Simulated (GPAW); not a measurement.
# Near-edge structure at the Si K edge of SiO2 (I-42d), part 2 of 4

Aim: the dependence of the Si K near-edge features of SiO2 (I-42d) on volume.

GPAW 26.7.0; X-ray absorption from dipole matrix elements to empty bands, plane-wave PAW LDA.

So far. Step 2 (The field without a hole): The mesh shows a gap of 5.83 eV, so the hole is first treated in a charged cell, without the excited electron.

## Step 4: Spectrum with FCH, Si atom 1

The holes are 5.0 Å apart. In GPAW the data set carries the hole's charge, so charge=0 means a charged cell and charge=-1 a neutral one. The excited electron is left out and a uniform background balances the charge. After the field has converged, empty bands are computed with the density fixed and the dipole matrix elements are summed.

The absorber has 4 O at 1.62 Å (tetrahedral, site symmetry -4).

xas.py

```python
import numpy as np
from ase import Atoms
from ase.parallel import parprint, paropen
from gpaw import GPAW, PW, FermiDirac, Mixer, MixerDif, setup_paths
from gpaw.test import gen
setup_paths.insert(0, '.')
gen('Si', name='fch1s', xcname='LDA', corehole=(1, 0, 1), write_xml=True)
from gpaw.mpi import world
world.barrier()

atoms = Atoms('Si4O8',
    cell=[[-2.37405, 2.37405, 3.744],
     [2.37405, -2.37405, 3.744],
     [4.7481, 4.7481, 0]],
    scaled_positions=[[0.5, 0, 0.25],
     [0, 0.5, 0.75],
     [0, 0, 0],
     [0.5, 0.5, 0.5],
     [0.56169, 0.68831, 0.31331],
     [0.06169, 0.18831, 0.81331],
     [0.68831, 0.06169, 0.06331],
     [0.18831, 0.56169, 0.56331],
     [0.18831, 0.06169, 0.18669],
     [0.68831, 0.56169, 0.68669],
     [0.56169, 0.18831, 0.43669],
     [0.06169, 0.68831, 0.93669]],
    pbc=True)
atoms.calc = calc = GPAW(legacy_gpaw=True, mode=PW(500, force_complex_dtype=True), xc='LDA', setups={0: 'fch1s'},
    kpts={'size': (4, 4, 3), 'gamma': True}, occupations=FermiDirac(0.02),
    charge=0, mixer=Mixer(0.1, 5, 50), maxiter=150,
    convergence={'density': 0.0001, 'eigenstates': 1e-6}, txt='scf.txt')
energy = atoms.get_potential_energy() + calc.get_reference_energy()
ef = calc.get_fermi_level()
out = dict(energy=energy, fermi=ef, forces=atoms.get_forces().tolist())
parprint(f'all-electron energy {energy:.4f} eV, Fermi level {ef:.4f} eV')
ev = np.array([[calc.get_eigenvalues(k, s) for k in range(len(calc.get_ibz_k_points()))] for s in range(calc.get_number_of_spins())])
out['homo'], out['lumo'], out['counts'] = ev[ev < ef].max(), ev[ev > ef].min(), sorted(set((ev < ef).sum((0, 2)).tolist()))
out['filled'] = (ev[:, 0] < ef).sum(1).tolist()

from ase.units import Ha
from gpaw.xas import dipole_matrix_elements
nb = int(calc.get_number_of_electrons() / 2) + 103
top, nb = nb, nb + 8 + nb // 12
nscf = calc.fixed_density(kpts={'size': (5, 5, 4), 'gamma': True}, nbands=nb,
    convergence={'bands': top, 'eigenstates': 5e-3}, maxiter=60, txt='nscf.txt')
cell = atoms.cell.array
ops = [cell.T @ U.T @ np.linalg.inv(cell.T) for U in nscf.wfs.kd.symmetry.op_scc]
filled = [32]  # bands filled in the ground state, by spin
E = np.arange(-6, 34, 0.1)
fwhm = np.interp(E, [4, 25], [0.9, 3.5])
Y, X, zero, highest = 0, 0, 1e9, 1e9
for spin in range(nscf.get_number_of_spins()):
    wfs = nscf.wfs
    mine = wfs.bd.get_slice()  # this rank's bands
    A = dipole_matrix_elements(wfs.setups[0])
    eps = np.zeros((wfs.kd.nibzkpts, nb))
    d = np.zeros((3, A.shape[1], wfs.kd.nibzkpts, nb), complex)
    for kpt in wfs.kpt_u:
        if kpt.s == spin and 0 in kpt.P_ani:
            eps[kpt.k, mine] = kpt.eps_n * Ha
            d[:, :, kpt.k, mine] = (kpt.weight * wfs.nspins / 2) ** 0.5 * np.inner(A, kpt.P_ani[0])
    world.sum(eps)
    world.sum(d)
    T = np.einsum('amkn,bmkn->abkn', d, d.conj()).real
    T = sum(np.einsum('ai,ijkn,bj->abkn', R, T, R) for R in ops) / len(ops)
    empty = np.ones_like(eps, bool) & (np.arange(nb) >= filled[spin])
    zero, highest = min(zero, eps[empty].min()), min(highest, eps[:, top - 1].min())
    lines = [(eps, T, empty)] if spin == 0 else lines + [(eps, T, empty)]
for eps, T, empty in lines:
    f = np.einsum('aakn->akn', T).reshape(3, -1)
    x = eps.ravel() - zero
    w = np.interp(x, E, fwhm) / 2.35482
    g = np.exp(-0.5 * ((E[:, None] - x) / w) ** 2) / (w * (2 * np.pi) ** 0.5)
    Y = Y + (f * empty.ravel()) @ g.T
    X = X + (f * ~empty.ravel()) @ g.T
out.update(E=E.round(2).tolist(), xas=Y.tolist(), xes=X.tolist(), zero=zero, valid=highest - zero, nk=len(eps), nb=nb)
for i in range(0, len(E), 10):
    parprint(f'{E[i]:7.2f}', *(f'{v:10.3e}' for v in Y[:, i]))
import json
with paropen('out.json', 'w') as f:
    json.dump(out, f)
```

Run with:

```sh
> OMP_NUM_THREADS=1 mpirun -n 4 gpaw python xas.py
```

Numbers of over 12 decimals in the logs are rounded to 6 here.

The log of the run:

```text
Input parameters:
  convergence: {density: 0.0001,
                eigenstates: 1e-06}
  kpts: {gamma: True,
         size: (4, 4, 3)}
  maxiter: 150
  mixer: {backend: pulay,
          beta: 0.1,
          method: separate,
          nmaxold: 5,
          weight: 50}
  mode: {ecut: 500.0,
         force_complex_dtype: True,
         name: pw}
  occupations: {fixmagmom: False,
                name: fermi-dirac,
                width: 0.02}
  setups: {0: fch1s}

Initialize ...

[... PAW data sets ...]

Reference energy: -45804.525802  # eV

Spin-paired calculation

[... convergence settings ...]
Symmetries present (total): 1
  [... symmetry matrices ...]

48 k-points: 4 x 4 x 3 Monkhorst-Pack grid + [1/8,1/8,0.000000]
26 k-points in the irreducible part of the Brillouin zone
       k-points in crystal coordinates                weights
   0:     0.00000000    0.00000000    0.00000000          1/48
   1:     0.00000000    0.00000000    0.33333333          2/48
   2:     0.00000000    0.25000000   -0.33333333          2/48
   3:     0.00000000    0.25000000    0.00000000          2/48
   4:     0.00000000    0.25000000    0.33333333          2/48
   5:     0.00000000    0.50000000    0.00000000          1/48
   6:     0.00000000    0.50000000    0.33333333          2/48
   7:     0.25000000   -0.25000000   -0.33333333          2/48
   8:     0.25000000   -0.25000000    0.00000000          2/48
   9:     0.25000000   -0.25000000    0.33333333          2/48
          ...
  25:     0.50000000    0.50000000    0.33333333          2/48

Wave functions: Plane wave expansion
  Cutoff energy: 500.000 eV
  Number of coefficients (min, max): 4270, 4314
  Pulay-stress correction: 0.000000 eV/Ang^3 (de/decut=0.000000)
  Using FFTW library
  Wavefunction extrapolation:
    Improved wavefunction reuse through dual PAW basis

Occupation numbers: Fermi-Dirac:
  width: 0.0200  # eV

Eigensolver
   Davidson(niter=2)

Densities:
  Coarse grid: 27*27*35 grid
  Fine grid: 54*54*70 grid
  Total Charge: 1.000000

Density mixing:
  Method: separate
  Backend: pulay
  Linear mixing parameter: 0.1
  old densities: 5
  Width of damping distribution: 1.1
  Damping of long wavelength oscillations: 50

[... Hamiltonian set-up ...]
Number of atoms: 12
Number of atomic orbitals: 48
Number of bands in calculation: 43
Number of valence electrons: 64
Bands to converge: occupied

... initialized

Initializing position-dependent things.

Density initialized from atomic densities
Creating initial wave functions:
  43 bands from LCAO basis set

                    O
               O
                 Si
        O      O    O     O
            Si         Si
                       O
            O

          Si

Atomic positions and initial magnetic moments

Positions:
   0 Si     0.000000    2.374050    1.872000    ( 0.0000,  0.0000,  0.0000)
   1 Si     4.748100    2.374050    1.872000    ( 0.0000,  0.0000,  0.0000)
   2 Si     0.000000    0.000000    0.000000    ( 0.0000,  0.0000,  0.0000)
   3 Si     2.374050    2.374050    3.744000    ( 0.0000,  0.0000,  0.0000)
   4 O      1.788229    1.187025    4.680000    ( 0.0000,  0.0000,  0.0000)
   5 O      4.162279    3.561075    0.936000    ( 0.0000,  0.0000,  0.0000)
   6 O     -1.187025    1.788229    2.808000    ( 0.0000,  0.0000,  0.0000)
   7 O      3.561075    1.788229    2.808000    ( 0.0000,  0.0000,  0.0000)
   8 O      0.585821    1.187025    0.936000    ( 0.0000,  0.0000,  0.0000)
   9 O      2.959871    3.561075    4.680000    ( 0.0000,  0.0000,  0.0000)
  10 O      1.187025    2.959871    2.808000    ( 0.0000,  0.0000,  0.0000)
  11 O      5.935125    2.959871    2.808000    ( 0.0000,  0.0000,  0.0000)

Unit cell:
           periodic     x           y           z      points  spacing
  1. axis:    yes   -2.374050    2.374050    3.744000    27     0.1852
  2. axis:    yes    2.374050   -2.374050    3.744000    27     0.1852
  3. axis:    yes    4.748100    4.748100    0.000000    35     0.1919

  Lengths:   5.028893   5.028893   6.714827
  Angles:   90.000000  90.000000  83.768024

Effective grid spacing dv^(1/3) = 0.1877

iter:   1  -120.574716
iter:   2  -116.237716   -1.20  -0.75
iter:   3  -111.245685   -0.84  -0.85
iter:   4  -111.219535   -2.02  -1.24
iter:   5  -111.254402   -2.13  -1.43
iter:   6  -111.218746   -2.73  -2.09
iter:   7  -111.193446   -3.33  -2.10
iter:   8  -111.193591c  -3.73  -2.57
iter:   9  -111.192234c  -3.94  -2.76
iter:  10  -111.191791c  -5.01  -2.98
iter:  11  -111.191788c  -5.56  -3.49
iter:  12  -111.191758c  -6.12c -3.52
iter:  13  -111.191753c  -6.52c -3.72
iter:  14  -111.191753c  -7.18c -4.03c

Converged after 14 iterations.

Dipole moment: (-0.565785, -0.252536, -16.054566) |e|*Ang

Energy contributions relative to reference atoms: (reference = -45804.525802)

Kinetic:        +52.191170
Potential:      -59.555952
External:        +0.000000
XC:            -103.438796
Entropy (-ST):   -0.000000
Local:           -0.388175
SIC:             +0.000000
--------------------------
Free energy:   -111.191753
Extrapolated:  -111.191753

Showing only first 2 kpts
 Kpt  Band  Eigenvalues  Occupancy
  0    30      0.03459    2.00000
  0    31      0.18735    2.00000
  0    32      5.11092    0.00000
  0    33      7.08856    0.00000

  1    30      0.05673    2.00000
  1    31      0.15552    2.00000
  1    32      5.52712    0.00000
[...]
Fermi level: 0.72863

Gap: 4.924 eV
Transition (v -> c):
  (s=0, k=0, n=31, [0.00, 0.00, 0.00]) -> (s=0, k=0, n=32, [0.00, 0.00, 0.00])
No difference between direct/indirect transitions

Forces in eV/Ang:
  0 Si    0.00034    0.00002   -0.21756
  1 Si   -0.00020   -0.00009    0.16529
  2 Si   -2.82013   -0.87087    0.00392
  3 Si    2.82019    0.87091    0.00414
  4 O     0.25467   -2.82501    2.20353
  5 O     0.38509    0.55924   -0.39505
  6 O     2.96917    0.58094   -2.10739
  7 O    -0.75857   -0.04671    0.32057
  8 O    -0.23055    2.82214    2.21611
  9 O    -0.40786   -0.55492   -0.40697
 10 O    -2.98750   -0.61849   -2.12485
 11 O     0.77866    0.08376    0.33695
Scalar-relativistic atomic LDA calculation for Si (Silicon, Z=14)
Core hole in 1s state (1s occupation: 1.0)
450 radial gridpoints.
|------------------------------------------------|
|------------------------------------------------|
[... the atom generator's iteration count ...]

Energy contributions:
-------------------------
Kinetic:     +220.780583
XC:           -16.024777
Potential:   -425.439960
-------------------------
Total:       -220.684154

state      eigenvalue         ekin         rmax
-----------------------------------------------
1s^1.0 :   -70.908741    95.421565        0.072
2s^2.0 :    -6.456485    14.802915        0.434
2p^6.0 :    -4.992185    14.606350        0.356
3s^2.0 :    -0.832237     2.282916        1.576
3p^2.0 :    -0.531202     1.774628        1.742
-----------------------------------------------
(units: Bohr and Hartree)

Generating PAW setup
Kinetic energy of the core from tauc = 213.098295270902
Cutoffs:
rc(s)=2.000
rc(p)=2.000
rc(d)=2.000
rc(vbar)=1.800
rc(comp)=2.000
rc(nct)=2.000

Kinetic energy of the core states: 212.665494
Charge: 1.0
Core electrons: 9.0
Valence electrons: 4.0
Pseudo-core charge: 0.076274
Shape function alpha=2.500
Pseudo-electron charge 4.459138
state    eigenvalue         norm
--------------------------------
3s(2) :    -0.832237     1.189334
*s    :     0.167763
3p(2) :    -0.531202     1.002098
*p    :     0.468798
*d    :     0.000000
--------------------------------

Diagonalizing with gridspacing h=0.050

state   all-electron     PAW
-------------------------------
3s:      -0.832237    -0.832487
3p:      -0.531202    -0.531501
*d:                   -0.147046
*f:                   -0.019078
-------------------------------
all-electron energy -45915.7176 eV, Fermi level 0.7286 eV
[...]
31.00  2.347e-06  2.363e-06  3.131e-06
  32.00  2.379e-06  2.410e-06  2.984e-06
  33.00  2.426e-06  2.499e-06  2.642e-06
```

Run time: 2.2 min. Hardware: 4 MPI ranks of Arm Neoverse V2, shared host; peak memory 0.5 GiB.

The Si K spectrum, Si atom 1, full core hole (charged cell) (energy from the lowest empty level; intensity scaled to a mean of 1 over the first 20 eV; polarised curves are means over the symmetry-equivalent atoms):

| E (eV) | isotropic | ε ⊥ c | ε ∥ c |
| --- | --- | --- | --- |
| -2.0 | 0.00 | 0.00 | 0.00 |
| -1.5 | 0.00 | 0.00 | 0.00 |
| -1.0 | 0.00 | 0.00 | 0.00 |
| -0.5 | 0.00 | 0.00 | 0.00 |
| 0.0 | 0.01 | 0.01 | 0.01 |
| 0.5 | 0.04 | 0.05 | 0.02 |
| 1.0 | 0.16 | 0.21 | 0.06 |
| 1.5 | 0.98 | 1.12 | 0.70 |
| 2.0 | 4.35 | 4.71 | 3.61 |
| 2.5 | 6.34 | 6.48 | 6.06 |
| 3.0 | 3.33 | 3.24 | 3.51 |
| 3.5 | 0.78 | 0.79 | 0.77 |
| 4.0 | 0.37 | 0.39 | 0.33 |
| 4.5 | 0.48 | 0.44 | 0.57 |
| 5.0 | 0.61 | 0.52 | 0.79 |
| 5.5 | 0.69 | 0.62 | 0.84 |
| 6.0 | 0.77 | 0.72 | 0.86 |
| 6.5 | 0.76 | 0.73 | 0.83 |
| 7.0 | 0.69 | 0.65 | 0.76 |
| 7.5 | 0.67 | 0.60 | 0.81 |
| 8.0 | 0.72 | 0.61 | 0.95 |
| 8.5 | 0.77 | 0.64 | 1.02 |
| 9.0 | 0.77 | 0.68 | 0.95 |
| 9.5 | 0.72 | 0.66 | 0.83 |
| 10.0 | 0.63 | 0.59 | 0.72 |
| 10.5 | 0.56 | 0.52 | 0.63 |
| 11.0 | 0.51 | 0.49 | 0.55 |
| 11.5 | 0.49 | 0.49 | 0.50 |
| 12.0 | 0.51 | 0.51 | 0.49 |
| 12.5 | 0.53 | 0.55 | 0.51 |
| 13.0 | 0.58 | 0.60 | 0.53 |
| 13.5 | 0.63 | 0.67 | 0.55 |
| 14.0 | 0.70 | 0.75 | 0.58 |
| 14.5 | 0.76 | 0.83 | 0.63 |
| 15.0 | 0.81 | 0.87 | 0.68 |
| 15.5 | 0.84 | 0.89 | 0.73 |
| 16.0 | 0.86 | 0.91 | 0.77 |
| 16.5 | 0.89 | 0.94 | 0.79 |
| 17.0 | 0.92 | 0.98 | 0.82 |
| 17.5 | 0.97 | 1.02 | 0.86 |
| 18.0 | 1.02 | 1.07 | 0.92 |
| 18.5 | 1.05 | 1.09 | 0.99 |
| 19.0 | 1.07 | 1.08 | 1.04 |
| 19.5 | 1.05 | 1.04 | 1.07 |
| 20.0 | 1.02 | 0.99 | 1.08 |
| 20.5 | 0.98 | 0.93 | 1.07 |
| 21.0 | 0.93 | 0.88 | 1.03 |
| 21.5 | 0.88 | 0.83 | 0.98 |
| 22.0 | 0.82 | 0.78 | 0.90 |
| 22.5 | 0.75 | 0.72 | 0.80 |
| 23.0 | 0.67 | 0.65 | 0.70 |
| 23.5 | 0.58 | 0.57 | 0.61 |
| 24.0 | 0.51 | 0.50 | 0.52 |
| 24.5 | 0.44 | 0.44 | 0.45 |
| 25.0 | 0.40 | 0.40 | 0.39 |
| 25.5 | 0.36 | 0.37 | 0.34 |
| 26.0 | 0.34 | 0.36 | 0.31 |
| 26.5 | 0.33 | 0.35 | 0.29 |
| 27.0 | 0.33 | 0.35 | 0.28 |
| 27.5 | 0.33 | 0.35 | 0.28 |
| 28.0 | 0.33 | 0.34 | 0.29 |
| 28.5 | 0.33 | 0.34 | 0.31 |
| 29.0 | 0.33 | 0.33 | 0.34 |
| 29.5 | 0.33 | 0.32 | 0.36 |
| 30.0 | 0.33 | 0.31 | 0.38 |
| 30.5 | 0.33 | 0.30 | 0.39 |
| 31.0 | 0.33 | 0.30 | 0.40 |

Main maxima below 24 eV (height): 2.4 eV (6.41), 6.2 eV (0.78) and 18.9 eV (1.07). A K edge sees empty p states on the absorber.

The hole costs E(hole) − E(ground) = 1843.54 eV, and the lowest empty level of the hole cell on the spectrum's mesh lies at 5.11 eV, which puts the zero at 1848.65 eV. One term is added: -14.86 eV, since the hole is spin-paired here and a spin-polarised one costs that much less in the free atom (computed apart). The photon energy is then 1833.79 eV. The tabulated edge of the element is 1839 eV. The functional and the charged cell's background leave an error in such absolute values: in the free atom LDA prices this hole 7.8 eV below PBE (computed apart), and PBE is itself good to a few eV.

## Step 5: Reference energy of the supercell

The cell changes for the next run, so it gets a reference energy of its own.

The cell differs from the one that the last finished run ended in (a 5.029 → 4.926 Å, b 5.029 → 4.926 Å, c 6.715 → 6.578 Å).

scf.py

```python
import numpy as np
from ase import Atoms
from ase.parallel import parprint, paropen
from gpaw import GPAW, PW, FermiDirac, Mixer, MixerDif, setup_paths
from gpaw.test import gen
setup_paths.insert(0, '.')
gen('Si', name='nch1s', xcname='LDA', corehole=(1, 0, 0), write_xml=True)
from gpaw.mpi import world
world.barrier()

atoms = Atoms('Si4O8',
    cell=[[-2.3255864, 2.3255864, 3.66757039],
     [2.3255864, -2.3255864, 3.66757039],
     [4.6511728, 4.6511728, 0]],
    scaled_positions=[[0.5, 0, 0.25],
     [0, 0.5, 0.75],
     [0, 0, 0],
     [0.5, 0.5, 0.5],
     [0.56169, 0.68831, 0.31331],
     [0.06169, 0.18831, 0.81331],
     [0.68831, 0.06169, 0.06331],
     [0.18831, 0.56169, 0.56331],
     [0.18831, 0.06169, 0.18669],
     [0.68831, 0.56169, 0.68669],
     [0.56169, 0.18831, 0.43669],
     [0.06169, 0.68831, 0.93669]],
    pbc=True)
atoms.calc = calc = GPAW(legacy_gpaw=True, mode=PW(500, force_complex_dtype=True), xc='LDA', setups={0: 'nch1s'},
    kpts={'size': (4, 4, 3), 'gamma': True}, occupations=FermiDirac(0.02),
    charge=0, mixer=Mixer(0.1, 5, 50), maxiter=150,
    convergence={'density': 0.0001, 'eigenstates': 1e-6}, txt='scf.txt')
energy = atoms.get_potential_energy() + calc.get_reference_energy()
ef = calc.get_fermi_level()
out = dict(energy=energy, fermi=ef, forces=atoms.get_forces().tolist())
parprint(f'all-electron energy {energy:.4f} eV, Fermi level {ef:.4f} eV')
ev = np.array([[calc.get_eigenvalues(k, s) for k in range(len(calc.get_ibz_k_points()))] for s in range(calc.get_number_of_spins())])
out['homo'], out['lumo'], out['counts'] = ev[ev < ef].max(), ev[ev > ef].min(), sorted(set((ev < ef).sum((0, 2)).tolist()))
out['filled'] = (ev[:, 0] < ef).sum(1).tolist()
import json
with paropen('out.json', 'w') as f:
    json.dump(out, f)
```

Run with:

```sh
> OMP_NUM_THREADS=1 mpirun -n 4 gpaw python scf.py
```

The log of the run:

```text
Input parameters:
  convergence: {density: 0.0001,
                eigenstates: 1e-06}
  kpts: {gamma: True,
         size: (4, 4, 3)}
  maxiter: 150
  mixer: {backend: pulay,
          beta: 0.1,
          method: separate,
          nmaxold: 5,
          weight: 50}
  mode: {ecut: 500.0,
         force_complex_dtype: True,
         name: pw}
  occupations: {fixmagmom: False,
                name: fermi-dirac,
[...]
--------------------------------
3s(2) :    -0.399754     1.114161
*s    :     0.600246
3p(2) :    -0.152955     1.005401
*p    :     0.847045
*d    :     0.000000
--------------------------------

Diagonalizing with gridspacing h=0.050

state   all-electron     PAW
-------------------------------
3s:      -0.399754    -0.399911
3p:      -0.152955    -0.153089
*d:                    0.032715
*f:                    0.069217
-------------------------------
all-electron energy -47758.8688 eV, Fermi level 1.4590 eV
[key lines of the parts left out:]
Converged after 12 iterations.
Dipole moment: (-0.000000, -0.000000, -15.755599) |e|*Ang
Free energy:   -100.751488
Fermi level: 1.45896
```

It took 22 s on 4 MPI ranks; peak memory 0.25 GiB; 88 s of CPU time.

Reference energy: -47758.869 eV with the cores included.

## Step 6: Spectrum with FCH, Si atom 1

Shorter bonds are expected to push antibonding states and scattering resonances up, and longer ones down; the cell is scaled to test that.

Changed against the first core-hole run: volume scale from 1 to 0.94.

xas.py, as its differences from that of step 4:

```diff
@@ -11,5 +11,5 @@
 atoms = Atoms('Si4O8',
-    cell=[[-2.37405, 2.37405, 3.744],
-     [2.37405, -2.37405, 3.744],
-     [4.7481, 4.7481, 0]],
+    cell=[[-2.3255864, 2.3255864, 3.66757039],
+     [2.3255864, -2.3255864, 3.66757039],
+     [4.6511728, 4.6511728, 0]],
     scaled_positions=[[0.5, 0, 0.25],
@@ -41,3 +41,3 @@
 from gpaw.xas import dipole_matrix_elements
-nb = int(calc.get_number_of_electrons() / 2) + 103
+nb = int(calc.get_number_of_electrons() / 2) + 97
 top, nb = nb, nb + 8 + nb // 12
```

Run with:

```sh
> OMP_NUM_THREADS=1 mpirun -n 4 gpaw python xas.py
```

The log of the run:

```text
Input parameters:
  convergence: {density: 0.0001,
                eigenstates: 1e-06}
  kpts: {gamma: True,
         size: (4, 4, 3)}
  maxiter: 150
  mixer: {backend: pulay,
          beta: 0.1,
          method: separate,
          nmaxold: 5,
          weight: 50}
  mode: {ecut: 500.0,
         force_complex_dtype: True,
         name: pw}
  occupations: {fixmagmom: False,
                name: fermi-dirac,
[...]
*p    :     0.468798
*d    :     0.000000
--------------------------------

Diagonalizing with gridspacing h=0.050

state   all-electron     PAW
-------------------------------
3s:      -0.832237    -0.832487
3p:      -0.531202    -0.531501
*d:                   -0.147046
*f:                   -0.019078
-------------------------------
all-electron energy -45916.1516 eV, Fermi level 1.4178 eV
[...]
32.00  2.403e-06  2.417e-06  3.103e-06
  33.00  2.438e-06  2.462e-06  2.926e-06
[key lines of the parts left out:]
Converged after 14 iterations.
Dipole moment: (-0.560352, -0.258619, -15.965374) |e|*Ang
Free energy:   -111.625813
Fermi level: 1.41777
```

It took 2 min on 4 MPI ranks; peak memory 0.47 GiB.

```
E (eV)  first run  this run
  -2.0       0.00      0.00
  -1.0       0.00      0.00
   0.0       0.01      0.00
   1.0       0.16      0.22
   2.0       4.35      4.97
   3.0       3.33      2.34
   4.0       0.37      0.50
   5.0       0.61      0.73
   6.0       0.77      0.84
   7.0       0.69      0.68
   8.0       0.72      0.77
   9.0       0.77      0.82
  10.0       0.63      0.66
  11.0       0.51      0.51
  12.0       0.51      0.49
  13.0       0.58      0.54
  14.0       0.70      0.66
  15.0       0.81      0.78
  16.0       0.86      0.84
  17.0       0.92      0.89
  18.0       1.02      1.00
  19.0       1.07      1.11
  20.0       1.02      1.12
  21.0       0.93      1.07
  22.0       0.82      0.99
  23.0       0.67      0.86
  24.0       0.51      0.69
  25.0       0.40      0.53
  26.0       0.34      0.42
  27.0       0.33      0.36
  28.0       0.33      0.34
  29.0       0.33      0.34
  30.0       0.33      0.34
```

Against the first run the r.m.s. difference is 16 %. The highest intensity below 16 eV goes from 2.4 eV (6.41) to 2.3 eV (6.12).

The photon energy of the zero moves by +0.21 eV.

[end of part 2 of 4]

[Banner, clock and machine lines of the logs are left out without a mark of their own.]

[Logs are printed without paths, hosts, clocks, repeated set-up lines and the standing remarks that a program may print on its own settings, such as how far it seeks lower states.]

[Hosts, paths, dates, database ids (printed as entryN), source tags and the programs' standing remarks are cut or masked in the printed files.]

[Lists of maxima count a maximum above −3 eV only where it reaches 4 % of the highest in the window and stands out from its surroundings by 2 % of it (1.5 % where it reaches 55 %); shoulders and weaker maxima are passed over, and of the rest the first, up to two pre-edge ones and the few strongest are named.]
